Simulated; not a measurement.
# Simulated STM of Zr2CF2 MXene, 2 layers, AB, part 2 of 3

What would an STM show on Zr2CF2 MXene, 2 layers, AB at several biases?

Plane-wave DFT, PBE-D4, built-in PAW (the session's first sound run).

So far. Step 2 (Relaxation): The lattice constant a goes from 3.289 to 3.287 Å.

## 3. Images and spectra

This step: plane-wave DFT, PBE-D4, built-in PAW; Tersoff-Hamann images.

In the Tersoff-Hamann model the current follows the density of the states between the Fermi level and the bias, at the tip's place. That density is a faint tail, so the mesh is dense, empty bands are added and converged tightly, and narrow windows give the spectrum.

The cell differs from the one that the last finished run ended in (c 54.781 → 30.245 Å).

Contents of input.yaml:

```yaml
crystal:
  lattice:
    - [3.2867391482, 0.0, 0.0]
    - [-1.6433695741, 2.8463995979, 0.0]
    - [0.0, 0.0, 30.2449693804]
  atoms:
    - { symbol: F, position: [0.3333333333, 0.6666666667, 0.2810384726] }
    - { symbol: Zr, position: [0.6666666667, 0.3333333333, 0.3251618679] }
    - { symbol: C, position: [0.0, 0.0, 0.3658453354] }
    - { symbol: Zr, position: [0.3333333333, 0.6666666667, 0.4065582116] }
    - { symbol: F, position: [0.6666666667, 0.3333333333, 0.4506051451] }
    - { symbol: F, position: [0.6666666667, 0.3333333333, 0.5493948549] }
    - { symbol: Zr, position: [0.0, 0.0, 0.5934417884] }
    - { symbol: C, position: [0.3333333333, 0.6666666667, 0.6341546646] }
    - { symbol: Zr, position: [0.6666666667, 0.3333333333, 0.6748381321] }
    - { symbol: F, position: [0.0, 0.0, 0.7189615274] }
kpoints:
  mp_grid: { grid: [24, 24, 1] }
hamiltonian:
  xc: pbe
  dispersion: d4
scf:
  occupations: { method: fermi_dirac, width: 0.05 }
  convergence: { dr2_threshold: 1.0e-09 }
  n_extra_bands: 18
efield:
  axis: 3
  dipole_correction: true
  ramp_position: 0.97
  ramp_width: 0.06
output:
  band_densities:
    - { e_range: [-1.0, 0] }
    - { e_range: [-1.5, 0] }
    - { e_range: [-2.5, 0] }
    - { e_range: [0, 1.0] }
    - { e_range: [0, 1.5] }
    - { e_range: [0, 2.5] }
    - { e_range: [-3.0, -2.8] }
    - { e_range: [-2.8, -2.6] }
    - { e_range: [-2.6, -2.4] }
    - { e_range: [-2.4, -2.2] }
    - { e_range: [-2.2, -2.0] }
    - { e_range: [-2.0, -1.8] }
    - { e_range: [-1.8, -1.6] }
    - { e_range: [-1.6, -1.4] }
    - { e_range: [-1.4, -1.2] }
    - { e_range: [-1.2, -1.0] }
    - { e_range: [-1.0, -0.8] }
    - { e_range: [-0.8, -0.6] }
    - { e_range: [-0.6, -0.4] }
    - { e_range: [-0.4, -0.2] }
    - { e_range: [-0.2, 0.0] }
    - { e_range: [0.0, 0.2] }
    - { e_range: [0.2, 0.4] }
    - { e_range: [0.4, 0.6] }
    - { e_range: [0.6, 0.8] }
    - { e_range: [0.8, 1.0] }
    - { e_range: [1.0, 1.2] }
    - { e_range: [1.2, 1.4] }
    - { e_range: [1.4, 1.6] }
    - { e_range: [1.6, 1.8] }
    - { e_range: [1.8, 2.0] }
    - { e_range: [2.0, 2.2] }
    - { e_range: [2.2, 2.4] }
    - { e_range: [2.4, 2.6] }
    - { e_range: [2.6, 2.8] }
    - { e_range: [2.8, 3.0] }
  band_residual_tolerance: 0.0001
  dos: { projected: true, e_range: [-5, 4] }
  write_potential: true
  write_density: true
  volumetric_format: npy
basis:
  ecutwfc: "600 eV"
```

Command:

```
> dft run input.yaml --threads 2 --pin off --max-ram 3072MiB --backend cpu --events-out ev --progress --plain --runs-dir out
```

Numbers of over 12 decimals in the logs are rounded to 6 here.

What it wrote:

```text
[...]
Crystal: 10 atoms, lattice volume = 282.953 Å³
Basis set: ecut = 600 eV, 9553 PW (Γ)
Bands: 60, of which v1, the nominal top of the filled ones, is band 42 counted from 1 (41 counted from 0)
Symmetry: 6 space group operations
k-points: 61 of 576 (time reversal used)
[...]
SCF iter   1: F=—  HF=-20483.636559 eV  |F-HF|=—  |Δ(HF+E_count)|=         —  Δρ=4.38e-3  dr2=7.70e-2  ethr=1.77e-3  p=0.000 e·Å  D=2.94e-13 V/Å  ΔV_dip=-0.00 eV  dr2_dipole=5.80e-9  V_vac-E_F(+/−)=3.70/3.70 eV  ⟨swp⟩=6.1  Hψ=14930  notcnv=0  defer=213
efield: sawtooth ramp at fractional position 0.9700 (set: `efield.ramp_position`, or a place that a band, a saddle search or an elastic batch's reference lends), width 0.0600; the density the first Hamiltonian is built on has a dipole p = 0.000 e·Å; the dipole correction subtracts the counter field D = 2.94e-13 V/Å, which shifts the + side's vacuum level by -0.00 eV against the − side's; the planar-averaged density in the ramp window peaks in size at 4.1e-5 e/Å³
[...]
SCF iter   2: F=—  HF=-20483.648515 eV  |F-HF|=—  |Δ(HF+E_count)|=   1.20e-2  Δρ=5.65e-3  dr2=6.60e-2  ethr=9.17e-5  p=0.000 e·Å  D=5.13e-6 V/Å  ΔV_dip=-0.00 eV  dr2_dipole=4.57e-9  V_vac-E_F(+/−)=3.94/3.94 eV  ⟨swp⟩=3.2  Hψ=8609  notcnv=0  defer=587
[...]
SCF iter   9: F=-20483.631421 eV  HF=-20483.631421 eV  |F-HF|=6.55e-11  |Δ(HF+E_count)|=   6.64e-9  Δρ=3.87e-7  dr2=2.46e-10  ethr=1.19e-12  p=-0.000 e·Å  D=-2.21e-8 V/Å  ΔV_dip=0.00 eV  dr2_dipole=2.11e-13  V_vac-E_F(+/−)=3.96/3.96 eV  ⟨swp⟩=18.1  Hψ=17585  notcnv=0
SCF 1 converged in 9 iterations: F = -20483.631421 eV  dr2 = 2.46e-10
[...]
NSCF: frozen V_eff on 9 k-points
efield: sawtooth ramp at fractional position 0.9700 (kept from the solve that this one continues, or follows in the run), width 0.0600; the density the first Hamiltonian is built on has a dipole p = -0.000 e·Å; the dipole correction subtracts the counter field D = -2.21e-8 V/Å, which shifts the + side's vacuum level by +0.00 eV against the − side's; the planar-averaged density in the ramp window peaks in size at 1.7e-7 e/Å³
[...]
SCF converged after 9 iterations
Free energy (F): -20483.631421 eV
[...]
Internal energy: -20483.610426 eV  (E = F + TS)
E sigma→0 (E₀):  -20483.620924 eV
Entropy (-TS):   -0.020995 eV (-2.100 meV/atom)
Fermi energy:    4.069033 eV
Dipole field:    D = -0.000001 V/Å  (p = -0.000001 e·Å, saw-weighted, corrected)
Work function:   Φ+ = 3.9598 eV   Φ− = 3.9598 eV
Levels:          The Fermi level and band energies are counted from a zero that moves with the ramp; work functions are not
[...]
--- Band table (eV; the first three rows and the last of 61) ---
  k-point 0: bands = [... 38 lower, 0.9725, 0.9725, 4.2240, 4.2240, 4.2241, 4.2241, 4.4583, 4.4686, ... 14 higher]
  k-point 1: bands = [... 38 lower, 0.9645, 0.9681, 4.1561, 4.1574, 4.2613, 4.2614, 4.4714, 4.4813, ... 14 higher]
  k-point 2: bands = [... 38 lower, 0.9534, 0.9567, 3.9668, 3.9698, 4.3718, 4.3721, 4.5249, 4.5345, ... 14 higher]
  k-point 60: bands = [... 38 lower, 0.6618, 0.6618, 4.4657, 4.4657, 5.2582, 5.2740, 5.2740, 5.2999, ... 14 higher]
--- Band densities, each state counted as filled ---
  window                                       electrons  max residual (eV)  cut levels
  e_range: [-1, 0]                              2.208333             2.4e-6           0
  e_range: [-1.5, 0]                            3.125000             2.5e-6           0
  e_range: [-2.5, 0]                            4.062500             3.7e-6           0
  e_range: [0, 1]                               2.659722             4.5e-5           0
  e_range: [0, 1.5]                             3.687500             4.5e-5           0
  e_range: [0, 2.5]                            10.677083             4.5e-5           0
  e_range: [-3, -2.8]                           0.000000                  -           0
  e_range: [-2.8, -2.6]                         0.000000                  -           0
  e_range: [-2.6, -2.4]                         0.000000                  -           0
  e_range: [-2.4, -2.2]                         0.000000                  -           0
  e_range: [-2.2, -2]                           0.270833             3.6e-6           0
  e_range: [-2, -1.8]                           0.145833             3.7e-6           0
  e_range: [-1.8, -1.6]                         0.312500             3.6e-6           0
  e_range: [-1.6, -1.4]                         0.458333             2.7e-6           0
  e_range: [-1.4, -1.2]                         0.333333             2.5e-6           0
  e_range: [-1.2, -1]                           0.333333             2.3e-6           0
  e_range: [-1, -0.8]                           0.375000             2.3e-6           0
  e_range: [-0.8, -0.6]                         0.500000             2.3e-6           0
  e_range: [-0.6, -0.4]                         0.500000             2.3e-6           0
  e_range: [-0.4, -0.2]                         0.250000             2.2e-6           0
  e_range: [-0.2, 0]                            0.583333             2.4e-6           0
  e_range: [0, 0.2]                             0.430556             4.3e-5           0
  e_range: [0.2, 0.4]                           0.604167             4.5e-5           0
  e_range: [0.4, 0.6]                           0.666667             4.0e-5           0
  e_range: [0.6, 0.8]                           0.416667             3.3e-5           0
  e_range: [0.8, 1]                             0.541667             3.0e-5           0
  e_range: [1, 1.2]                             0.381944             2.7e-5           0
  e_range: [1.2, 1.4]                           0.479167             2.2e-5           0
  e_range: [1.4, 1.6]                           0.375000             2.5e-5           0
  e_range: [1.6, 1.8]                           0.524306             2.0e-5           0
  e_range: [1.8, 2]                             0.586806             2.9e-5           0
  e_range: [2, 2.2]                             2.013889             3.4e-5           0
  e_range: [2.2, 2.4]                           2.635417             3.3e-5           0
  e_range: [2.4, 2.6]                           2.506944             3.5e-5           0
  e_range: [2.6, 2.8]                           1.930556             3.2e-5           0
  e_range: [2.8, 3]                             2.086806             3.3e-5           0
```

The job ended after 4.5 min (2 threads of Arm Neoverse N1, shared host; peak memory 2 GiB).

The column dr2 measures how far the density is from self-consistency, as an energy; F and HF (Harris–Foulkes) agree once it is small.

This step gave:

| Quantity | Value |
| --- | --- |
| energy at zero smearing | -20483.6209 eV |
| work function, upper face | 3.960 eV |
| dipole along the normal | -8.47e-7 e·Å |
| decay constant at -1 V | 1.282 Å⁻¹ |
| decay constant at -1.5 V | 1.309 Å⁻¹ |
| decay constant at -2.5 V | 1.333 Å⁻¹ |
| decay constant at +1 V | 1.045 Å⁻¹ |
| decay constant at +1.5 V | 1.027 Å⁻¹ |
| decay constant at +2.5 V | 0.7399 Å⁻¹ |

Tip height over the top atom over a1 and a2. Constant current at the density 2.529e-07 e/Å^3, sample bias +1.5 V.

Values in Å, 12 rows by 16 columns, each cell a mean:
```
4.552 4.545 4.535 4.521 4.508 4.496 4.486 4.481 4.482 4.489 4.500 4.513 4.527 4.539 4.548 4.553
4.539 4.531 4.521 4.508 4.497 4.488 4.482 4.482 4.485 4.494 4.505 4.517 4.528 4.537 4.543 4.544
4.522 4.514 4.505 4.495 4.487 4.482 4.480 4.482 4.487 4.495 4.505 4.514 4.522 4.527 4.529 4.528
4.503 4.497 4.491 4.485 4.481 4.479 4.479 4.482 4.486 4.492 4.499 4.505 4.509 4.511 4.511 4.508
4.487 4.485 4.482 4.480 4.480 4.480 4.480 4.481 4.483 4.486 4.489 4.491 4.493 4.493 4.492 4.490
4.480 4.481 4.483 4.484 4.484 4.483 4.482 4.481 4.479 4.478 4.478 4.478 4.478 4.478 4.478 4.479
4.483 4.488 4.491 4.493 4.492 4.490 4.486 4.481 4.476 4.472 4.470 4.469 4.469 4.471 4.474 4.478
4.496 4.502 4.506 4.506 4.503 4.498 4.490 4.481 4.474 4.469 4.466 4.465 4.468 4.472 4.479 4.487
4.515 4.520 4.522 4.520 4.514 4.505 4.493 4.482 4.473 4.468 4.466 4.468 4.474 4.483 4.494 4.505
4.533 4.537 4.536 4.530 4.520 4.508 4.494 4.482 4.474 4.469 4.471 4.476 4.486 4.500 4.512 4.524
4.548 4.548 4.544 4.534 4.521 4.507 4.493 4.482 4.475 4.474 4.479 4.489 4.502 4.517 4.530 4.541
4.555 4.552 4.544 4.531 4.517 4.503 4.490 4.481 4.478 4.481 4.491 4.503 4.517 4.532 4.544 4.552
```
Columns: a1 from 0 to 0.963; rows upwards: a2 from 0 to 0.963.

Tip height over the top atom over a1 and a2. Constant current at the density 1.328e-07 e/Å^3, sample bias +1 V.

Ten even steps from '_' (4.465 Å) to '@' (4.555 Å):
```
@@@@@@%%##****++==--::::......::::--==++****##%%@@@@@@
@@@@%%%%##**++==----::........::----==++**##%%%%@@@@@@
@@%%%%##**++++==--::::......::::--==++++**##%%%%@@@@@@
%%####**++++==--::::........::::--==++++**####%%%%%%%%
##****++++==----::::......::::----==++++****##########
****++++==----::::........::::----==++++******######**
++++====----::::..........::::----====++++************
====----::::::............::::::----====++++++++++++++
------::::::..............::::::------================
--::::::....................::::::--------------------
::::..........................::::::::::::::::::::::::
......................................................
..........::::::::::..................................
......::::::::::::::::............______________......
..::::::::------::::::::......____________________....
::::----------------::::......__________________......
------==========------::....____________________....::
--====++++++++====----::....__________________....::--
==++++++++++++++====--::....________________....::--==
++************++++==--::....______________....::--==++
****######******++==--::....____________....::--==++**
####%%%%####****++==--::....__________....::--==++****
%%%%%%%%%%####**++==--::....________....::--==++**####
@@@@@@@@%%####**++==--::......__......::--==++**####%%
@@@@@@@@%%####**++==--::............::--==++**####%%@@
@@@@@@@@%%##****++==--::..........::--==++****##%%@@@@
@@@@@@@@%%##**++==----::........::----==++**##%%@@@@@@
```
Columns: a1 from 0 to 0.963; rows upwards: a2 from 0 to 0.963.

Tip height over the top atom over a1 and a2. Constant current at the density 5.883e-04 e/Å^3, sample bias +2.5 V.

Ten even steps from '_' (2.992 Å) to '@' (3.009 Å):
```
....::::::----==========================----::::::....
::::::::::--------------------------------::::::::::..
::::::::::::::::::::::::::::::::::::::::::::::::::::::
::::::::::::::::::::::::::::::::::::::::::::::::::::::
------::::::::::..............::::::::::--------------
==----::::::....................::::::----============
====--::::::....__________....::::::--================
====--::::....____________....::::--====++++++++++++++
====--::::....__________....::::--====++++********++++
++==--::::....________....::::--==++++****######****++
++==--::::....______....::::--==++++**############**++
++==--::::....____....::::--==++**####%%%%%%%%%%####**
++==--::::..........::::--==++**####%%%%%%%%%%%%####**
++==--::::........::::--==++**####%%%%@@@@@@%%%%####**
++==--::::::..::::::--==++**##%%%%%%@@@@@@@@%%%%%%##**
++==--::::::::::::--==++**####%%%%@@@@@@@@@@%%%%####**
++==--::::::::::--==++++####%%%%@@@@@@@@@@@@%%%%####++
====--::::::::--====++**##%%%%@@@@@@@@@@@@@@%%%%##**++
====--::::::--====++**##%%%%@@@@@@@@@@@@@@@@%%%%##**++
==----::::----==++++**##%%%%@@@@@@@@@@@@@@%%%%##**++++
==--::::::--====++**####%%%%@@@@@@@@@@@@%%%%####**++==
--::::::::--====++**####%%%%%%%%%%%%%%%%%%####**++====
::::::::::--====++**####%%%%%%%%%%%%%%%%####**++====--
::::::::::--====++****########%%########****++====--::
::..::::::--====++++****############****++++====--::::
......::::--====++++++++**********++++++++====--::::..
....::::::--========++++++++++++++++========--::::::..
```
Columns: a1 from 0 to 0.963; rows upwards: a2 from 0 to 0.963.

Tip height over the top atom over a1 and a2. Constant current at the density 1.384e-06 e/Å^3, sample bias -2.5 V.

Ten even steps from '0' (2.83 Å) to '9' (3.19 Å):
```
999987665432111234566789999
999887654322112234567889999
998876543321112334567889999
888765543211112345567888999
877655432211122345567788888
766554322111122345566777777
665443221111122344566677776
554332211111122334555666665
443322111111122334445555554
332211111111112233344444443
222111111111112222333333332
211111111111111222222222222
111112222211111111111111111
112222222222111111111111111
222333333322211100000000111
233344443332211000000000112
344455544432211000000001122
455555555433211000000011233
566666665443211000000112344
667777665543211000001123455
778887766543211000011234566
888888776543211000112345677
899988776543211001123456778
999998776543211111234567789
999998776543211112345677899
999998765432211122345678999
999988765432211223456788999
```
Columns: a1 from 0 to 0.963; rows upwards: a2 from 0 to 0.963.

Density over a1 and a2. Constant height 4.5 Å over the top atom, sample bias +2.5 V.

Ten even steps from '_' (6.38 × 1e-5 e/Å³) to '@' (6.49 × 1e-5 e/Å³):
```
**++==----::........______________........::----==++**
++====--::......____________________......::--====++++
==----::....__________________________....::----==++++
----::....____________________________....::----======
::::....______________________________....::::--------
::....________________________________....::::::::::::
......______________________________......::::::::::::
....______________....______________......::::::::::..
....____________......____________......::::::::::::..
..______________....______________....::::::::::::::..
..______________________________....::::--------::::..
..____________________________....::--------------::..
..__________________________....::--====++++====--::..
..________________________....::--==++******++==--::..
..______________________....::--==**########**==--::..
..____________________....::--==**##%%%%%%##**==--::..
....______________......::--==**##%%@@@@%%##**==--::..
......________........::--==++##%%@@@@@@%%##++==--::..
....................::::--==**##%%@@@@%%##**==--::::..
..................::::----++**##%%%%%%##**++----::::..
::::::::::::::::::::::----++**########**++----::::::::
::--------::::::::::::----==++******++==----::::::::::
----==------::::::::::----============----::::::::::--
==========--::::::::::::--------------::::::::::::--==
++++++++==--::::::::::::::::::::::::::::::::::::--==++
****++++==--::::..........................::::--==++++
****++==--::::............................::::--==++**
```
Columns: a1 from 0 to 0.963; rows upwards: a2 from 0 to 0.963.

(Continued in part 3 of 3.)

[Logs are printed without paths, hosts, clocks, repeated set-up lines and the standing remarks that a program may print on its own settings, such as how far it seeks lower states.]

[Hosts, paths, dates, database ids (printed as entryN), source tags and the programs' standing remarks are cut or masked in the printed files.]
